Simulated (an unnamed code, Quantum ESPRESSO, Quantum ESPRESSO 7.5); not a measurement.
# 1T-SnCl2, 1 layer: biaxial strain by an ASE script

Wanted: deformation of the bands of 1T-SnCl2, 1 layer, driven from Python.

Calculated with Quantum ESPRESSO 7.5; plane-wave DFT, PBE, GBRV ultrasoft pseudopotentials (geometry by the unnamed code with PAW datasets; geometry under PBE).

### 1. The structure

The cell holds 3 atoms: 2 Cl and 1 Sn. Its edges and angles: a = 3.284 Å, b = 3.284 Å, c = 17.812 Å, α = 90.0°, β = 90.0°, γ = 120.0°. It derives from SnCl2. Vacuum lies along c.

This sheet is a model structure: its symmetry is held, and its stability is not tested here.

### 2. Geometry from the unnamed code

A relaxation in the unnamed code fixes the structure of this slab for the runs on it.

input.yaml

```yaml
crystal:
  lattice:
    - [3.284153, 0.0, 0.0]
    - [-1.6420765, 2.8441599279, 0.0]
    - [0.0, 0.0, 17.8119316783]
  atoms:
    - { symbol: Cl, position: [0.6666666667, 0.3333333333, 0.421066066] }
    - { symbol: Sn, position: [0.0, 0.0, 0.5] }
    - { symbol: Cl, position: [0.3333333333, 0.6666666667, 0.578933934] }
kpoints:
  mp_grid: { grid: [12, 12, 1] }
hamiltonian:
  xc: pbe
scf:
  occupations: { method: fermi_dirac, width: 0.05 }
  convergence: { dr2_threshold: 1.0e-08 }
efield:
  axis: 3
  dipole_correction: true
  ramp_position: 0.97
  ramp_width: 0.04
relax:
  f_tol: 0.01
  cell: { fix: [c, alpha, beta] }
output:
  write_potential: true
  write_density: true
  volumetric_format: npy
```

Run with:

```bash
> dft run input.yaml --threads 2 --pin off --max-ram 4096MiB --backend cpu --events-out ev --progress --plain --runs-dir out
```

Numbers of over 12 decimals in the logs are rounded to 6 here.

The log of the run:

```text
Warning: relax.cell: scf.convergence.dr2_threshold = 1e-8 eV is looser than the 3e-10 eV advised for a relaxation that steers and ends on the stress (1e-10 eV for each atom of the cell: 3). What an SCF threshold leaves in a stress goes as its square root, and in the free energy as the threshold itself, and one threshold admits the most on a small cell: [figures from the program's tests cut] Set scf.convergence.dr2_threshold to 3e-10 eV or tighter. The threshold is an SCF's pass mark: one that does not reach it within its budget of iterations ends unconverged, or closes short of it on a stop that the run arms, and scf.convergence.dr2_threshold's page says what that costs each kind of run
Engine: dft, aarch64-unknown-linux-gnu
Pseudopotentials: kind: paw
Pseudopotential: Cl, paw, valence charge 7, recommended cutoff 420 eV (normal), Cl.paw
Pseudopotential: Sn, paw, valence charge 14, recommended cutoff 420 eV (normal), Sn.paw
Functional definition: PBE
  parameter kappa = 0.804
  parameter beta = 0.066725
  exchange = pbe_x(kappa = kappa, mu = beta*pi^2/3)
  correlation = pbe_c(beta = beta)
Crystal: 3 atoms, lattice volume = 166.375 Å³
Basis set: ecut = 420 eV, 3311 PW (Γ), exchange–correlation on 48×48×240 points (8 copies of the dense FFT grid, shifted against one another)
Bands: 18, of which v1, the nominal top of the filled ones, is band 14 counted from 1 (13 counted from 0)
Symmetry: 6 space group operations
k-points: 19 of 144 (time reversal used)
Non-local potential: Cl, projectors of the file, l = 0: 2, l = 1: 2, l = 2: 2
Non-local potential: Sn, projectors of the file, l = 0: 2, l = 1: 2, l = 2: 2, l = 3: 2
PAW form: soft (Blöchl's): semilocal exchange-correlation on the pseudo side does not see the compensation charge
PAW one-centre angular grid: Cl, 110 points (default); XC on 64 Gauss nodes
PAW one-centre angular grid: Sn, 590 points (default); XC on 64 Gauss nodes
Initial density: superposition of atomic densities (neutral atoms: chi_scale 0, normalization atom), corrected by the library's trained network
Initial wavefunctions: pseudopotential atomic-orbital guess
Functional: x = pbe(κ = 0.804, μ = 0.219515), c = pbe(β = 0.066725)
SCF iter   1: F=—  HF=-8180.005454 eV  |F-HF|=—  |Δ(HF+E_count)|=         —  Δρ=5.42e-3  dr2=8.56e-2  ethr=1.77e-3  p=-0.000 e·Å  D=-4.74e-4 V/Å  ΔV_dip=0.01 eV  dr2_dipole=9.79e-7  V_vac-E_F(+/−)=2.48/2.47 eV  ⟨swp⟩=9.4  Hψ=2497  notcnv=0
efield: sawtooth ramp at fractional position 0.9700 (set: `efield.ramp_position`, or a place that a band, a saddle search or an elastic batch's reference lends), width 0.0400; the density the first Hamiltonian is built on has a dipole p = -0.000 e·Å; the dipole correction subtracts the counter field D = -4.74e-4 V/Å, which shifts the + side's vacuum level by +0.01 eV against the − side's; the planar-averaged density in the ramp window peaks in size at 4.0e-5 e/Å³
preconditioner: auto → none  [insulator: Δε(μ)=0.740 eV  Ē_g=17.437 eV  σ=0.050 eV  W_gap=1.00  n_scr=10 (ndim 8)  ℏωp=15.2 eV  f_vac=0.656  D(μ)=0.00/eV (n_scr^D=0)  ε∞_Penn≈1.8]
SCF iter   2: F=—  HF=-8179.992916 eV  |F-HF|=—  |Δ(HF+E_count)|=   1.25e-2  Δρ=3.61e-3  dr2=3.46e-2  ethr=3.06e-4  p=0.000 e·Å  D=2.55e-4 V/Å  ΔV_dip=-0.00 eV  dr2_dipole=6.68e-6  V_vac-E_F(+/−)=2.99/3.00 eV  ⟨swp⟩=4.3  Hψ=1005  notcnv=0
SCF iter   3: F=—  HF=-8179.985810 eV  |F-HF|=—  |Δ(HF+E_count)|=   7.11e-3  Δρ=2.02e-3  dr2=4.49e-3  ethr=1.24e-4  p=-0.001 e·Å  D=-1.06e-3 V/Å  ΔV_dip=0.02 eV  dr2_dipole=4.14e-5  V_vac-E_F(+/−)=2.76/2.74 eV  ⟨swp⟩=3.0  Hψ=548  notcnv=0
SCF iter   4: F=—  HF=-8179.986641 eV  |F-HF|=—  |Δ(HF+E_count)|=   8.31e-4  Δρ=7.90e-4  dr2=6.01e-3  ethr=1.60e-5  p=0.006 e·Å  D=6.03e-3 V/Å  ΔV_dip=-0.11 eV  dr2_dipole=1.62e-3  V_vac-E_F(+/−)=2.73/2.84 eV  ⟨swp⟩=2.4  Hψ=563  notcnv=0
SCF iter   5: F=—  HF=-8179.986532 eV  |F-HF|=—  |Δ(HF+E_count)|=   1.09e-4  Δρ=6.00e-4  dr2=4.96e-3  ethr=1.60e-5  p=-0.005 e·Å  D=-5.60e-3 V/Å  ΔV_dip=0.10 eV  dr2_dipole=1.39e-3  V_vac-E_F(+/−)=2.85/2.75 eV  ⟨swp⟩=3.2  Hψ=702  notcnv=0
SCF iter   6: F=—  HF=-8179.986061 eV  |F-HF|=—  |Δ(HF+E_count)|=   4.71e-4  Δρ=2.92e-4  dr2=1.17e-3  ethr=1.60e-5  p=-0.002 e·Å  D=-2.68e-3 V/Å  ΔV_dip=0.05 eV  dr2_dipole=3.28e-4  V_vac-E_F(+/−)=2.82/2.78 eV  ⟨swp⟩=1.2  Hψ=361  notcnv=0
SCF iter   7: F=—  HF=-8179.985934 eV  |F-HF|=—  |Δ(HF+E_count)|=   1.28e-4  Δρ=6.79e-5  dr2=5.82e-5  ethr=4.16e-6  p=-0.001 e·Å  D=-5.86e-4 V/Å  ΔV_dip=0.01 eV  dr2_dipole=1.60e-5  V_vac-E_F(+/−)=2.81/2.79 eV  ⟨swp⟩=1.7  Hψ=377  notcnv=0
SCF iter   8: F=—  HF=-8179.985912 eV  |F-HF|=—  |Δ(HF+E_count)|=   2.20e-5  Δρ=8.89e-6  dr2=7.66e-7  ethr=2.08e-7  p=-0.000 e·Å  D=-9.70e-5 V/Å  ΔV_dip=0.00 eV  dr2_dipole=2.47e-7  V_vac-E_F(+/−)=2.80/2.80 eV  ⟨swp⟩=2.2  Hψ=438  notcnv=0
SCF iter   9: F=—  HF=-8179.985873 eV  |F-HF|=—  |Δ(HF+E_count)|=   3.91e-5  Δρ=2.80e-6  dr2=1.06e-8  ethr=2.73e-9  p=0.000 e·Å  D=4.14e-6 V/Å  ΔV_dip=-0.00 eV  dr2_dipole=2.73e-10  V_vac-E_F(+/−)=2.80/2.80 eV  ⟨swp⟩=2.5  Hψ=573  notcnv=0
SCF iter  10: F=-8179.985873 eV  HF=-8179.985873 eV  |F-HF|=1.30e-9  |Δ(HF+E_count)|=   5.77e-9  Δρ=7.08e-7  dr2=8.48e-10  ethr=3.57e-11  p=0.000 e·Å  D=1.95e-6 V/Å  ΔV_dip=-0.00 eV  dr2_dipole=5.01e-11  V_vac-E_F(+/−)=2.80/2.80 eV  ⟨swp⟩=10.3  Hψ=2536  notcnv=0
SCF 1 converged in 10 iterations: F = -8179.985873 eV  dr2 = 8.48e-10
  greatest PAW one-centre occupation: 0.995 electrons in one spin orbital (limit 2), on the Sn atom at site 1 (counted from 0), in its partial waves of l = 2
relax step   1: F+E_penalty+E_count = -8179.98587255 eV  Δ(F+E_penalty+E_count) = +0.000e0 eV  max|allowed force component| = 7.521e0 eV/Å  Δτ_max = 0.0000 Å  P = +23.010 GPa  Ω = 166.375 Å³  fix = [c, alpha, beta]  reactions: c +20.365 GPa  (10 SCF iters, accepted)
Crystal: 3 atoms, lattice volume = 175.303 Å³
Basis set: ecut = 420 eV, 3491 PW (Γ), exchange–correlation on 48×48×240 points (8 copies of the dense FFT grid, shifted against one another)
Initial density: handed on by an earlier stage of this run
Initial wavefunctions: those handed on with the density
iter 1 solved again at ethr=7.68e-4 eV; its pass at ethr=3.10e-3 eV (dr2=2.15e-1 eV) is discarded
SCF iter   1: F=—  HF=-8183.326047 eV  |F-HF|=—  |Δ(HF+E_count)|=         —  Δρ=6.58e-3  dr2=2.14e-1  ethr=7.68e-4  p=0.000 e·Å  D=1.92e-6 V/Å  ΔV_dip=-0.00 eV  dr2_dipole=1.91e-10  V_vac-E_F(+/−)=3.54/3.54 eV  ⟨swp⟩=1.2  Hψ=2523  notcnv=0
[...]
relax step   9: F+E_penalty+E_count = -8186.01121710 eV  Δ(F+E_penalty+E_count) = -5.580e-4 eV  max|allowed force component| = 2.730e-3 eV/Å  Δτ_max = 0.0102 Å  P = -0.025 GPa  Ω = 258.465 Å³  energy of the carried Pulay correction = -1.360e-2 eV  fix = [c, alpha, beta]  reactions: c -0.085 GPa  (6 SCF iters, accepted)
relax step  10: F+E_penalty+E_count = -8186.09753502 eV  Δ(F+E_penalty+E_count) = -8.632e-2 eV  max|allowed force component| = 3.526e-3 eV/Å  Δτ_max = 0.0000 Å  P = +0.435 GPa  Ω = 258.465 Å³  fix = [c, alpha, beta]  reactions: c -0.007 GPa  stress off target by 6.56e-1 GPa on what of the cell is left free  SCF on the basis re-selected at this cell (its energy is not comparable with the rows above)  (7 SCF iters)
relax step  11: F+E_penalty+E_count = -8186.13705144 eV  Δ(F+E_penalty+E_count) = -3.952e-2 eV  max|allowed force component| = 1.556e-3 eV/Å  Δτ_max = 0.0657 Å  P = +0.201 GPa  Ω = 271.854 Å³  energy of the carried Pulay correction = -4.845e-4 eV  fix = [c, alpha, beta]  reactions: c -0.002 GPa  (8 SCF iters, accepted)
relax step  12: F+E_penalty+E_count = -8186.14851212 eV  Δ(F+E_penalty+E_count) = -1.146e-2 eV  max|allowed force component| = 1.369e-2 eV/Å  Δτ_max = 0.0581 Å  P = -0.016 GPa  Ω = 284.520 Å³  energy of the carried Pulay correction = -1.049e-3 eV  fix = [c, alpha, beta]  reactions: c -0.021 GPa  (6 SCF iters, accepted)
relax step  13: F+E_penalty+E_count = -8186.14855217 eV  Δ(F+E_penalty+E_count) = -4.005e-5 eV  max|allowed force component| = 4.403e-3 eV/Å  Δτ_max = 0.0066 Å  P = +0.008 GPa  Ω = 284.826 Å³  energy of the carried Pulay correction = -1.064e-3 eV  fix = [c, alpha, beta]  reactions: c +0.010 GPa  (6 SCF iters, accepted)
iter 1 solved again at ethr=3.24e-7 eV; its pass at ethr=3.10e-3 eV (dr2=9.08e-5 eV) is discarded
SCF iter   1: F=—  HF=-8186.149605 eV  |F-HF|=—  |Δ(HF+E_count)|=         —  Δρ=4.79e-5  dr2=9.03e-7  ethr=3.24e-7  p=0.000 e·Å  D=6.33e-7 V/Å  ΔV_dip=-0.00 eV  dr2_dipole=9.09e-10  V_vac-E_F(+/−)=5.54/5.54 eV  ⟨swp⟩=3.1  Hψ=3014  notcnv=0
efield: sawtooth ramp at fractional position 0.9700 (set: `efield.ramp_position`, or a place that a band, a saddle search or an elastic batch's reference lends), width 0.0400; the density the first Hamiltonian is built on has a dipole p = 0.000 e·Å; the dipole correction subtracts the counter field D = 6.33e-7 V/Å, which shifts the + side's vacuum level by -0.00 eV against the − side's; the planar-averaged density in the ramp window peaks in size at 3.6e-7 e/Å³
preconditioner: auto → Resta (q_TF=auto, 1.853 Å⁻¹)  ε∞=1.9  [insulator: Δε(μ)=2.373 eV  Ē_g=9.966 eV  σ=0.050 eV  W_gap=1.00  n_scr=40 (ndim 8)  ℏωp=9.3 eV  f_vac=0.664  D(μ)=0.00/eV (n_scr^D=0)  ε∞_Penn≈1.9  vacuum switching on, ρ_ref=7.2e-3 e/Å³]
SCF iter   2: F=—  HF=-8186.149546 eV  |F-HF|=—  |Δ(HF+E_count)|=   5.88e-5  Δρ=2.37e-5  dr2=2.21e-7  ethr=3.22e-9  p=-0.000 e·Å  D=-8.82e-6 V/Å  ΔV_dip=0.00 eV  dr2_dipole=7.07e-10  V_vac-E_F(+/−)=5.54/5.54 eV  ⟨swp⟩=2.0  Hψ=608  notcnv=0
SCF iter   3: F=—  HF=-8186.149570 eV  |F-HF|=—  |Δ(HF+E_count)|=   2.35e-5  Δρ=5.05e-6  dr2=3.90e-8  ethr=7.88e-10  p=0.000 e·Å  D=8.41e-6 V/Å  ΔV_dip=-0.00 eV  dr2_dipole=5.94e-9  V_vac-E_F(+/−)=5.54/5.54 eV  ⟨swp⟩=2.0  Hψ=475  notcnv=0
SCF iter   4: F=—  HF=-8186.149571 eV  |F-HF|=—  |Δ(HF+E_count)|=   1.85e-6  Δρ=2.04e-6  dr2=4.03e-8  ethr=3.57e-11  p=-0.000 e·Å  D=-1.95e-5 V/Å  ΔV_dip=0.00 eV  dr2_dipole=8.28e-9  V_vac-E_F(+/−)=5.54/5.54 eV  ⟨swp⟩=12.5  Hψ=2526  notcnv=0
SCF iter   5: F=-8186.149572 eV  HF=-8186.149572 eV  |F-HF|=5.56e-10  |Δ(HF+E_count)|=   1.10e-7  Δρ=5.14e-7  dr2=1.31e-9  ethr=3.57e-11  p=-0.000 e·Å  D=-6.88e-6 V/Å  ΔV_dip=0.00 eV  dr2_dipole=2.21e-10  V_vac-E_F(+/−)=5.54/5.54 eV  ⟨swp⟩=7.8  Hψ=2187  notcnv=0
SCF 14 converged in 5 iterations: F = -8186.149572 eV  dr2 = 1.31e-9
relax step  14: F+E_penalty+E_count = -8186.14957157 eV  Δ(F+E_penalty+E_count) = -1.019e-3 eV  max|allowed force component| = 3.878e-3 eV/Å  Δτ_max = 0.0000 Å  P = +0.006 GPa  Ω = 284.826 Å³  fix = [c, alpha, beta]  reactions: c +0.006 GPa  stress off target by 6.18e-3 GPa on what of the cell is left free  SCF on the basis re-selected at this cell (its energy is not comparable with the rows above)  (5 SCF iters)
basis re-selected at this cell: Δ(F+E_penalty+E_count) = -1.019e-3 eV, ΔP = -0.002 GPa vs the last step (what re-selecting the basis moved, of the pressure what is left beyond the Pulay correction that the steps carried, after the strain that the cell walked since its last selection, with what the two solves' SCF thresholds leave and, on support functions, any second-order correction that the steps lacked; it is no m [...]
WARN: The output density's exchange-correlation potential varies sharply where the density is thin. Do not read a vacuum level from v_tot or v_xc, or from such a field of the output density. On a cell that repeats whose density bears no net charge and no dipole along the vacuum's axis use v_es (v_loc + v_h of the components); under efield.dipole_correction with no amplitude use v_es + v_field, which holds any externa [...]
SCF converged after 5 iterations
Free energy (F): -8186.149572 eV
Harris-Foulkes:  -8186.149572 eV  (|F-HF|=5.56e-10)
Internal energy: -8186.149572 eV  (E = F + TS)
E sigma→0 (E₀):  -8186.149572 eV
Fermi energy:    -2.356939 eV
Dipole field:    D = 0.000010 V/Å  (p = 0.000016 e·Å, saw-weighted, corrected)
Work function:   Φ+ = 5.5397 eV   Φ− = 5.5399 eV
Levels:          The Fermi level and band energies are counted from a zero that moves with the ramp; work functions are not
--- Per-component energies (eV) ---
  E_band       = -397.798873
  E_kinetic    = 504.398869
  E_local      = -9429.684554  (includes V_loc(G=0)·N_el)
  E_nonlocal   = 23.553657
  E_hartree    = 4591.147301
  E_xc         = -597.139364
  E_vxc        = -339.604213  (∫ρ·V_xc dr)
  E_paw        = -5448.549231  (= ΣΔE_a)
  E_vpaw       = -338.757168  (= ΣTr[D̂ρ^β])
  E_aug_tail   = 0.000182  (compensation charges beyond the density's cutoff)
  E_efield     = 0.000000  (sawtooth field / dipole correction)
  E_vefield    = -0.000049  (∫n·V_field dr)
  E_ewald      = 2170.123569
  E_smearing   = -0.000000  (= −TS)
  E_closure    = -0.000000  (closes the sum)
  Σ components = -8186.149572   (vs F -8186.149572, Δ=0.00e0)
--- Forces (eV/Å), atoms counted from 1 ---
  atom   1  Cl     0.00000000     0.00000000    -0.00387729
  atom   2  Sn     0.00000000     0.00000000     0.00012206
  atom   3  Cl    -0.00000000    -0.00000000     0.00375630
  max |Σ_I F_I| component: 1.07e-6 eV/Å
--- Stress (GPa, compression-positive) ---
        0.006179       0.000000      -0.000000
        0.000000       0.006179      -0.000000
       -0.000000      -0.000000       0.006384
  P = ⅓ Tr σ = 0.0062 GPa (0.062 kbar)
--- Band table (eV; the first three rows and the last of 19) ---
  k-point 0: bands = [... 10 lower, -5.5337, -5.5337, -5.2579, -4.3838, -1.2216, 0.4633, 0.4633, 2.6379]
  k-point 1: bands = [... 10 lower, -5.5657, -5.4669, -5.2517, -4.2587, -1.0615, 0.3768, 0.5271, 2.7498]
  k-point 2: bands = [... 10 lower, -5.7014, -5.4152, -5.2494, -4.0388, -0.7080, 0.2942, 0.6929, 3.0094]
  k-point 18: bands = [... 10 lower, -6.3953, -5.3352, -5.3351, -3.5944, 0.8611, 0.8611, 1.0058, 4.3884]
--- Relaxed structure (12 steps of the walk, 12 accepted, 2 SCFs on fresh bases) ---
  F+E_penalty+E_count = -8186.14957157 eV   max|allowed force component| = 3.878e-3 eV/Å   (the final SCF, on the basis selected at the relaxed cell)
  cell:  # Å, volume = 284.8262 Å³
    - [4.297038, 0.0, 0]
    - [-2.148519, 3.721344, 0]
    - [0, 0, 17.8119316783]
  atoms:
    - { symbol: Cl, position: [0.666667, 0.333333, 0.416574] }
    - { symbol: Sn, position: [0, 0, 0.499999] }
    - { symbol: Cl, position: [0.333333, 0.666667, 0.583426] }
```

Wall time 35 s (2 threads of Arm Neoverse V2, shared host); peak memory 0.48 GiB.

Step by step:

```tsv
step	energy less that of the first step (eV)	largest force component (eV/Å)	pressure (GPa)	volume (Å³)
1	0.0000	7.5206	23.01	166.38
2	-3.2952	4.1624	12.85	175.30
3	-4.8565	1.4967	6.05	183.36
4	-5.4678	0.4855	2.98	200.76
5	-5.7810	0.0649	1.45	219.13
6	-5.9578	0.0831	0.54	238.17
7	-6.0231	0.0974	-0.17	257.98
8	-6.0248	0.0484	-0.11	258.58
9	-6.0253	0.0027	-0.03	258.46
10*	-6.1117	0.0035	0.43	258.46
11	-6.1512	0.0016	0.20	271.85
12	-6.1626	0.0137	-0.02	284.52
13	-6.1627	0.0044	0.01	284.83
14*	-6.1637	0.0039	0.01	284.83
```

Relaxation steps marked * repeat the geometry before them on a plane-wave basis chosen anew for their cell, so energy and pressure can jump there.

Forces are held to the 6 operations that the run works with; a distortion that breaks them can't arise in this run.

```tsv
cell as run	before	after	change
a (Å)	3.284	4.297	+30.8 %
b (Å)	3.284	4.297	+30.8 %
```

The atoms that moved most (Å, along periodic axes as changes of fractional coordinates times the final cell, across vacuum about the mean position):

```tsv
atom	dx	dy	dz	length
Cl3	0.000	0.000	0.080	0.080
Cl1	0.000	0.000	-0.080	0.080
```

Final coordinates:

```xyz
3
Lattice="4.2970 0.0000 0.0000 -2.1485 3.7213 0.0000 0.0000 0.0000 17.8119" Properties=species:S:1:pos:R:3
Cl    2.1485    1.2404    7.4200
Sn    0.0000    0.0000    8.9060
Cl    0.0000    2.4809   10.3919
```

Numbers from this step:

```
free energy                                                      : -8186.1496 eV
Fermi energy                                                     : -2.357 eV
gap by band count                                                : 2.373 eV
symmetry operations                                              : 6
dipole along the normal                                          : 1.55e-5 e·Å
vacuum level at the upper face over a Fermi level inside the gap : 5.540 eV
vacuum level at the lower face over a Fermi level inside the gap : 5.540 eV
```

(Continued in part 2 of 2.)

[Logs are printed without paths, hosts, clocks, repeated set-up lines and the standing remarks that a program may print on its own settings, such as how far it seeks lower states.]

[Hosts, paths, dates, database ids (printed as entryN), source tags and the programs' standing remarks are cut or masked in the printed files.]

[Maps of the electrostatic potential energy from the unnamed code leave out the sawtooth potential of an applied field or a dipole correction, so their vacuum need not be flat; planar profiles and work functions include it.]
